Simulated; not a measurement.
# 1T-CaI2 monolayer in a perpendicular field, part 2 of 2

What dipole does a perpendicular field induce in the 1T-CaI2 monolayer, and does the gap follow? A positive field points along +c.

Plane-wave DFT, PBE-D3(BJ), built-in PAW.

So far, gap on the k-mesh (eV): step 2 (relaxing the slab) 3.79.

### 3. Atoms held, field 0

A sawtooth potential applies the field, turning back in the middle of the vacuum. With the dipole correction the typed value is the field outside the slab. The induced dipole is small, so the SCF threshold is tight.

The cell differs from the one that the last finished run ended in (c 37.424 → 21.579 Å).

File input.yaml:

```yaml
crystal:
  lattice:
    - [4.4406698316, 0.0, 0.0]
    - [-2.2203349158, 3.845732884, 0.0]
    - [0.0, 0.0, 21.5785117962]
  atoms:
    - { symbol: I, position: [0.6666666667, 0.3333333333, 0.4170815895] }
    - { symbol: Ca, position: [0.0, 0.0, 0.5] }
    - { symbol: I, position: [0.3333333333, 0.6666666667, 0.5829184105] }
kpoints:
  mp_grid: { grid: [12, 12, 1] }
  band_path:
    path: [[0, 0, 0], [0.5, 0, 0], [0.33333333, 0.33333333, 0], [0, 0, 0]]
    npoints: 16
hamiltonian:
  xc: pbe
  dispersion: d3bj
scf:
  occupations: { method: fermi_dirac, width: 0.02585 }
  convergence: { dr2_threshold: 1.0e-10 }
efield:
  axis: 3
  dipole_correction: true
  ramp_position: 0.97
  ramp_width: 0.06
  amplitude: 0
output:
  dos: { projected: true, e_range: [-6, 5] }
  write_potential: true
  write_density: true
  volumetric_format: npy
  elf: true
```

On the command line:

```bash
> dft run input.yaml --threads 2 --pin off --max-ram 3072MiB --backend cpu --events-out ev --progress --plain --runs-dir out
```

Numbers of over 12 decimals in the logs are rounded to 6 here.

What it wrote:

```text
[...]
Crystal: 3 atoms, lattice volume = 368.510 Å³
Basis set: ecut = 420 eV, 7243 PW (Γ)
Bands: 27, of which v1, the nominal top of the filled ones, is band 22 counted from 1 (21 counted from 0)
Symmetry: 6 space group operations
k-points: 19 of 144 (time reversal used)
[...]
SCF iter   1: F=—  HF=-16848.241705 eV  |F-HF|=—  |Δ(HF+E_count)|=         —  Δρ=4.54e-4  dr2=2.49e-3  ethr=1.77e-3  p=0.000 e·Å  D=4.76e-14 V/Å  ΔV_dip=-0.00 eV  dr2_dipole=2.25e-10  V_vac-E_F(+/−)=4.74/4.74 eV  ⟨swp⟩=15.7  Hψ=4045  notcnv=0
efield: sawtooth ramp at fractional position 0.9700 (set: `efield.ramp_position`, or a place that a band, a saddle search or an elastic batch's reference lends), width 0.0600; the density the first Hamiltonian is built on has a dipole p = 0.000 e·Å; the dipole correction subtracts the counter field D = 4.76e-14 V/Å, which shifts the + side's vacuum level by -0.00 eV against the − side's; the planar-averaged density in the ramp window peaks in size at 8.3e-6 e/Å³
[...]
SCF iter   2: F=—  HF=-16848.246522 eV  |F-HF|=—  |Δ(HF+E_count)|=   4.82e-3  Δρ=6.03e-4  dr2=6.36e-3  ethr=5.65e-6  p=0.000 e·Å  D=3.76e-6 V/Å  ΔV_dip=-0.00 eV  dr2_dipole=4.80e-10  V_vac-E_F(+/−)=4.78/4.79 eV  ⟨swp⟩=3.1  Hψ=1260  notcnv=0  defer=19
[...]
SCF iter  10: F=-16848.245421 eV  HF=-16848.245421 eV  |F-HF|=4.37e-11  |Δ(HF+E_count)|=   9.11e-9  Δρ=7.70e-8  dr2=2.30e-11  ethr=1.00e-12  p=0.000 e·Å  D=8.91e-8 V/Å  ΔV_dip=-0.00 eV  dr2_dipole=1.93e-14  V_vac-E_F(+/−)=4.75/4.75 eV  ⟨swp⟩=10.7  Hψ=2352  notcnv=0
SCF 1 converged in 10 iterations: F = -16848.245421 eV  dr2 = 2.30e-11
[...]
NSCF: frozen V_eff on 49 k-points
efield: sawtooth ramp at fractional position 0.9700 (kept from the solve that this one continues, or follows in the run), width 0.0600; the density the first Hamiltonian is built on has a dipole p = 0.000 e·Å; the dipole correction subtracts the counter field D = 8.91e-8 V/Å, which shifts the + side's vacuum level by -0.00 eV against the − side's; the planar-averaged density in the ramp window peaks in size at 8.5e-6 e/Å³
[...]
SCF converged after 10 iterations
Free energy (F): -16848.245421 eV
[...]
Internal energy: -16848.245421 eV  (E = F + TS)
E sigma→0 (E₀):  -16848.245421 eV
Fermi energy:    -1.268923 eV
Dipole field:    D = -0.000000 V/Å  (p = -0.000000 e·Å, saw-weighted, corrected)
Work function:   Φ+ = 4.7492 eV   Φ− = 4.7492 eV
Levels:          The Fermi level and band energies are counted from a zero that moves with the ramp; work functions are not
[...]
--- Band table (eV; the first three rows and the last of 19) ---
  k-point 0: bands = [... 18 lower, -3.7937, -3.6139, -3.1571, -3.1571, 1.3965, 1.4766, 1.4766, 1.7597, ... 1 higher]
  k-point 1: bands = [... 18 lower, -3.8024, -3.5128, -3.3475, -3.2052, 1.3782, 1.5529, 1.5720, 1.8611, ... 1 higher]
  k-point 2: bands = [... 18 lower, -3.8255, -3.7785, -3.4657, -3.3302, 1.1941, 1.7516, 1.7603, 2.1210, ... 1 higher]
  k-point 18: bands = [... 18 lower, -4.8241, -4.2907, -3.9422, -3.9422, 1.7964, 1.9273, 1.9273, 2.8535, ... 1 higher]
```

It took 21 s on 2 threads of Intel Xeon Platinum 8488C (Sapphire Rapids), shared host; peak memory 0.67 GiB; 40 s of CPU time.

This step gave:

* dipole along the normal: -9.87e-8 e·Å
* gap along the path: 3.786 eV
* smallest direct gap along the path: 4.430 eV
* ionisation energy, upper face: 6.637 eV
* electron affinity, upper face: 2.852 eV
* gap, the smaller of path and mesh: 3.786 eV

Running mean over a fixed 2.7 Å (it still follows the layers) of the planar mean; the ramp of the sawtooth is left out. Electron's electrostatic potential energy less the Fermi level against z:

| z (Å) | electron's electrostatic potential energy less the Fermi level (eV) |
| --- | --- |
| 2.88 | 4.75 |
| 3.31 | 4.75 |
| 3.74 | 4.75 |
| 4.17 | 4.75 |
| 4.60 | 4.75 |
| 5.03 | 4.75 |
| 5.47 | 4.74 |
| 5.90 | 4.72 |
| 6.33 | 4.63 |
| 6.76 | 4.31 |
| 7.19 | 3.53 |
| 7.62 | 2.63 |
| 8.06 | 1.63 |
| 8.49 | 0.508 |
| 8.92 | -0.594 |
| 9.35 | -1.98 |
| 9.78 | -3.04 |
| 10.21 | -3.41 |
| 10.65 | -3.59 |
| 10.93 | -3.59 |
| 11.36 | -3.41 |
| 11.80 | -3.04 |
| 12.23 | -1.98 |
| 12.66 | -0.594 |
| 13.09 | 0.508 |
| 13.52 | 1.63 |
| 13.95 | 2.63 |
| 14.39 | 3.53 |
| 14.82 | 4.31 |
| 15.25 | 4.63 |
| 15.68 | 4.72 |
| 16.11 | 4.74 |
| 16.54 | 4.75 |
| 16.98 | 4.75 |
| 17.41 | 4.75 |
| 17.84 | 4.75 |
| 18.27 | 4.75 |
| 18.70 | 4.75 |

The density of states has structure finer than the step of the table below, so its rows give means over 0.25 eV, whole bins alone (the curve runs from -6 to 3.21 eV). Peaks (eV: height): -3.880: 9.12, -3.740: 9.67, -2.990: 10.1, -2.830: 13.8, -2.610: 16.3, -2.550: 16.2, 3.180: 9.27.

The density of states by energy, zero at the Fermi level of the run, which the smearing sets inside the gap; means over each step:

| energy (eV) | density of states (states/eV a cell) |
| --- | --- |
| -4.50 | 0 |
| -4.25 | 0.414 |
| -4.00 | 3.64 |
| -3.75 | 6.27 |
| -3.50 | 3.70 |
| -3.25 | 1.90 |
| -3.00 | 5.59 |
| -2.75 | 10.0 |
| -2.50 | 10.0 |
| -2.25 | 5.37 |
| -2.00 | 1.37 |
| -1.75 | 0.00266 |
| -1.50 | 0 |
| -1.25 | 0 |
| -1.00 | 0 |
| -0.75 | 0 |
| -0.50 | 0 |
| -0.25 | 0 |
| 0.00 | 0 |
| 0.25 | 0 |
| 0.50 | 0 |
| 0.75 | 0 |
| 1.00 | 0 |
| 1.25 | 0 |
| 1.50 | 0 |
| 1.75 | 0 |
| 2.00 | 1.52 |
| 2.25 | 2.15 |
| 2.50 | 2.91 |
| 2.75 | 2.61 |
| 3.00 | 3.46 |

Projected DOS per atom over height of the atomic layer and energy from the Fermi level. Layers: I Ca I from below.

Values in states/eV, 22 rows by 3 columns, each cell a mean:
```
0.04 0.10 0.04
0.02 0.03 0.02
0.01 0.02 0.01
0.00 0.00 0.00
0.00 0.00 0.00
0.00 0.00 0.00
0.00 0.00 0.00
0.00 0.00 0.00
0.00 0.00 0.00
0.00 0.00 0.00
0.00 0.00 0.00
0.00 0.00 0.00
1.08 0.01 1.08
4.20 0.03 4.20
3.90 0.05 3.90
0.99 0.02 0.99
2.70 0.45 2.70
0.73 0.27 0.73
0.00 0.00 0.00
0.00 0.00 0.00
0.00 0.00 0.00
0.00 0.00 0.00
```
Columns: height of the atomic layer (Å) from 9 to 12.6; rows upwards: energy from the Fermi level (eV) from -5.96 to 3.13.

Electronic bands along the path, in eV, zero at the Fermi level of the run, which the smearing sets inside the gap:

| point | band 19 | band 20 | band 21 | band 22 | band 23 | band 24 | band 25 | band 26 |
| --- | --- | --- | --- | --- | --- | --- | --- | --- |
| Γ | -2.52 | -2.35 | -1.89 | -1.89 | 2.67 | 2.75 | 2.75 | 3.03 |
| halfway | -2.91 | -2.59 | -2.25 | -2.22 | 2.25 | 3.20 | 3.27 | 3.54 |
| M | -2.73 | -2.70 | -2.59 | -2.56 | 1.90 | 3.64 | 3.76 | 4.01 |
| halfway | -3.02 | -2.79 | -2.72 | -2.63 | 2.35 | 3.51 | 3.52 | 4.00 |
| K | -3.56 | -3.02 | -2.67 | -2.67 | 3.07 | 3.20 | 3.20 | 4.12 |
| halfway | -2.99 | -2.72 | -2.40 | -2.28 | 2.60 | 2.73 | 3.58 | 3.66 |
| Γ | -2.52 | -2.35 | -1.89 | -1.89 | 2.67 | 2.75 | 2.75 | 3.03 |

Electrostatic potential energy in the ca plane at fractional y = 0.000, with atoms of Ca within 0.2 Å of it. With pseudopotentials it is smooth inside the atoms' cores, unlike the true potential.

Values in eV, 7 rows by 16 columns, each cell a mean:
```
  3   3   3   3   3   3   3  -1 -19 -22  -3   2   3   3   3   3
  3   3   3   3   3   3   3   0  -7  -9   0   2   3   3   3   3
  3   3   3   3   3   3   1  -1   0   0  -1   1   3   3   3   3
  3   3   3   3   3   3   1  -2   1   1  -2   0   3   3   3   3
  3   3   3   3   3   3   2   0  -1  -2   0   1   3   3   3   3
  3   3   3   3   3   3   3   0 -11 -14  -1   2   3   3   3   3
  3   3   3   3   3   3   3  -1 -20 -23  -4   2   3   3   3   3
```
Columns run along c (16.0 Å, from fractional 0.09 to 0.83 of the cell; values clipped at the 3rd and 97th percentile), rows up along a (4.4 Å). Atoms in or near the plane, at fractional coordinates: Ca at (0.50, 0.00).

Valence density in the ca plane at fractional y = 0.000, with atoms of Ca within 0.2 Å of it. It is the smooth field of the valence electrons, not physical close to the nuclei.

Values in e/Å³, 7 rows by 16 columns, each cell a mean:
```
0.0 0.0 0.0 0.0 0.0 0.0 0.0 0.0 1.9 2.8 0.1 0.0 0.0 0.0 0.0 0.0
0.0 0.0 0.0 0.0 0.0 0.0 0.0 0.1 0.2 0.3 0.1 0.1 0.0 0.0 0.0 0.0
0.0 0.0 0.0 0.0 0.0 0.0 0.1 0.2 0.1 0.1 0.2 0.1 0.0 0.0 0.0 0.0
0.0 0.0 0.0 0.0 0.0 0.0 0.1 0.3 0.1 0.1 0.2 0.2 0.0 0.0 0.0 0.0
0.0 0.0 0.0 0.0 0.0 0.0 0.1 0.2 0.1 0.1 0.2 0.1 0.0 0.0 0.0 0.0
0.0 0.0 0.0 0.0 0.0 0.0 0.0 0.1 0.5 0.7 0.1 0.0 0.0 0.0 0.0 0.0
0.0 0.0 0.0 0.0 0.0 0.0 0.0 0.0 2.5 3.7 0.1 0.0 0.0 0.0 0.0 0.0
```
Columns run along c (16.0 Å, from fractional 0.09 to 0.83 of the cell), rows up along a (4.4 Å). Atoms in or near the plane, at fractional coordinates: Ca at (0.50, 0.00).

ELF in the ca plane at fractional y = 0.000, with atoms of Ca within 0.2 Å of it. It is the smooth field of the valence electrons, not physical close to the nuclei.

Ten even steps from '0' (0.00) to '9' (0.85), each cell a mean:
```
00000000000000000000005999960000000000000000
00000000000000000011102799720111000000000000
00000000000000001245531133113554310000000000
00000000000000024678874100147887642000000000
00000000000000135788887311378888763100000000
00000000000000246888887411478888864200000000
00000000000000246888887411478888864200000000
00000000000000125688886200268888753100000000
00000000000000012456652011025666421000000000
00000000000000000123311477411232100000000000
00000000000000000000004999940000000000000000
00000000000000000000006999960000000000000000
```
Columns run along c (16.0 Å, from fractional 0.09 to 0.83 of the cell), rows up along a (4.4 Å). Atoms in or near the plane, at fractional coordinates: Ca at (0.50, 0.00).

The gap is 3.79 eV, with the valence edge 6.64 eV and the conduction edge 2.85 eV under the upper vacuum level. Spin-orbit coupling, left out in this run, matters for the bands of elements this heavy.

### 4. Single point, field 0.1 V/Å

input.yaml: that of step 3 with these lines changed.

```diff
@@ -25,5 +25,4 @@
   ramp_width: 0.06
-  amplitude: 0
+  amplitude: 0.1
 output:
-  dos: { projected: true, e_range: [-6, 5] }
   write_potential: true
@@ -31,2 +30 @@
   volumetric_format: npy
-  elf: true
```

What it wrote:

```text
[...]
Crystal: 3 atoms, lattice volume = 368.510 Å³
Basis set: ecut = 420 eV, 7243 PW (Γ)
Bands: 27, of which v1, the nominal top of the filled ones, is band 22 counted from 1 (21 counted from 0)
Symmetry: 6 space group operations
k-points: 19 of 144 (time reversal used)
[...]
k-point 0: bands = [... 18 lower, -3.7958, -3.6136, -3.1560, -3.1560, 1.3946, 1.4761, 1.4761, 1.7486, ... 1 higher]
  k-point 1: bands = [... 18 lower, -3.8046, -3.5134, -3.3457, -3.2039, 1.3775, 1.5525, 1.5712, 1.8463, ... 1 higher]
  k-point 2: bands = [... 18 lower, -3.8281, -3.7769, -3.4654, -3.3285, 1.1935, 1.7512, 1.7581, 2.1092, ... 1 higher]
  k-point 18: bands = [... 18 lower, -4.8023, -4.2894, -3.9685, -3.9154, 1.7959, 1.9260, 1.9275, 2.8408, ... 1 higher]
[key lines of the parts left out:]
SCF converged after 10 iterations
Free energy (F): -16848.247863 eV
Fermi energy:    -1.268602 eV
Dipole field:    D = 0.023979 V/Å  (p = 0.048833 e·Å, saw-weighted, corrected)
```

It took 16 s on 2 threads; peak memory 0.61 GiB.

The dipole is 0.0488 e·Å, and the gap 3.784 eV.

### 5. Single point, field -0.1 V/Å

input.yaml: that of step 4 with these lines changed.

```diff
@@ -25,3 +25,3 @@
   ramp_width: 0.06
-  amplitude: 0.1
+  amplitude: -0.1
 output:
```

What it wrote:

```text
[...]
Crystal: 3 atoms, lattice volume = 368.510 Å³
Basis set: ecut = 420 eV, 7243 PW (Γ)
Bands: 27, of which v1, the nominal top of the filled ones, is band 22 counted from 1 (21 counted from 0)
Symmetry: 6 space group operations
k-points: 19 of 144 (time reversal used)
[...]
k-point 0: bands = [... 18 lower, -3.7958, -3.6136, -3.1560, -3.1560, 1.3946, 1.4761, 1.4761, 1.7486, ... 1 higher]
  k-point 1: bands = [... 18 lower, -3.8046, -3.5134, -3.3457, -3.2039, 1.3775, 1.5525, 1.5712, 1.8463, ... 1 higher]
  k-point 2: bands = [... 18 lower, -3.8281, -3.7769, -3.4654, -3.3285, 1.1935, 1.7512, 1.7581, 2.1092, ... 1 higher]
  k-point 18: bands = [... 18 lower, -4.8023, -4.2894, -3.9685, -3.9154, 1.7959, 1.9260, 1.9275, 2.8408, ... 1 higher]
[key lines of the parts left out:]
SCF converged after 10 iterations
Free energy (F): -16848.247863 eV
Fermi energy:    -1.268602 eV
Dipole field:    D = -0.023979 V/Å  (p = -0.048833 e·Å, saw-weighted, corrected)
```

Elapsed: 14 s, on 2 threads; peak memory 0.61 GiB; 28 s of CPU time.

The dipole is -0.0488 e·Å, and the gap 3.784 eV.

### 6. Response, atoms held

This step: plane-wave DFT, PBE-D3(BJ), built-in PAW; response to a field along the normal, atoms held.

The dipoles give the slope, and the difference of two potentials shows where the field is screened.

This step gave:

```
equivalent conductor thickness p/(ε₀AE) : 5.174 Å
distance between the outer atoms        : 3.579 Å
```

The dipole of the cell by applied field:

| applied field (V/Å) | dipole of the cell (e·Å) |
| --- | --- |
| -0.1000 | -0.0488 |
| 0.0000 | -9.9e-8 |
| 0.1000 | 0.0488 |

Local field over the applied field, running mean. From the potentials at -0.1 and 0.1 V/Å; running mean over 2.5 Å. Table of local field over applied field by z:

| z (Å) | local field over applied field |
| --- | --- |
| 4.5 | 0.999 |
| 5.0 | 0.996 |
| 5.5 | 0.987 |
| 6.0 | 0.963 |
| 6.5 | 0.905 |
| 7.0 | 0.791 |
| 7.5 | 0.637 |
| 8.0 | 0.467 |
| 8.5 | 0.313 |
| 9.0 | 0.211 |
| 9.5 | 0.185 |
| 10.0 | 0.205 |
| 10.5 | 0.226 |
| 11.0 | 0.228 |
| 11.5 | 0.209 |
| 12.0 | 0.187 |
| 12.5 | 0.202 |
| 13.0 | 0.293 |
| 13.5 | 0.441 |
| 14.0 | 0.611 |
| 14.5 | 0.769 |
| 15.0 | 0.890 |
| 15.5 | 0.957 |
| 16.0 | 0.985 |
| 16.5 | 0.995 |
| 17.0 | 0.998 |
| 17.5 | 1.000 |

Electrons, planar mean, per unit field. Table of induced electron density by z:

z (Å), induced electron density (e/Å³ per V/Å) and a bar from the least value:
```
      4.5    0.00000 ###############
      5.0    0.00002 ###############
      5.5    0.00005 ###############
      6.0    0.00017 ###############
      6.5    0.00049 #################
      7.0    0.00126 #####################
      7.5    0.00264 ###########################
      8.0    0.00326 ##############################
      8.5    0.00151 ######################
      9.0    0.00060 #################
      9.5   -0.00035 #############
     10.0   -0.00153 #######
     10.5   -0.00078 ###########
     11.0    0.00056 #################
     11.5    0.00159 ######################
     12.0    0.00049 #################
     12.5   -0.00031 #############
     13.0   -0.00141 ########
     13.5   -0.00311 
     14.0   -0.00286 #
     14.5   -0.00144 ########
     15.0   -0.00057 ############
     15.5   -0.00020 ##############
     16.0   -0.00007 ##############
     16.5   -0.00002 ###############
     17.0   -0.00001 ###############
     17.5    0.00000 ###############
```

The smaller of the gaps on the path and on the k-mesh, counted as 0 under 0.03 eV; in a wide-gap layer a fall can come from a state in the tilted vacuum. The gap stays at 3.78 eV for applied field from -0.1 to 0.1 V/Å.

By hand: between -0.1 and 0.1 V/Å the dipole changes by 0.09767 e·Å, a slope of 0.4883 e·Å²/V. A perfect conductor of thickness t has p = ε₀AEt, so t = 180.95 × 0.4883 / 17.078 = 5.17 Å (e/ε₀ = 180.95 V·Å, A in Å²).

The induced dipole is that of a conductor 5.17 Å thick.

### 7. What came out

```json
{
 "gap without field": "3.79 eV",
 "ionisation energy, upper face": "6.64 eV",
 "electron affinity, upper face": "2.85 eV",
 "equivalent conductor thickness, atoms held": "5.17 Å"
}
```

The induced dipole equals that of a perfect conductor 5.17 Å thick, while the outer atoms lie 3.58 Å apart; an out-of-plane ε follows only once a thickness t is chosen, by 1 − 1/ε = 5.17 Å / t. The gap stays within 0.01 eV of 3.79 eV over the fields run, up to 0.1 V/Å in size. Semilocal functionals give gaps that are too small, and excitons are not included. Spin-orbit coupling is left out, which matters for the bands of elements this heavy.

[Logs are printed without paths, hosts, clocks, repeated set-up lines and the standing remarks that a program may print on its own settings, such as how far it seeks lower states.]

[Hosts, paths, dates, database ids (printed as entryN), source tags and the programs' standing remarks are cut or masked in the printed files.]

[Maps of the electrostatic potential energy from the program leave out the sawtooth potential of an applied field or a dipole correction, so their vacuum need not be flat; planar profiles and work functions include it.]

[The density of states shown here was stored with 400 of the rows of the run's finer table, so its peaks can read low, often by over a quarter, or be missed, and its means over a window can be off by a tenth or more.]
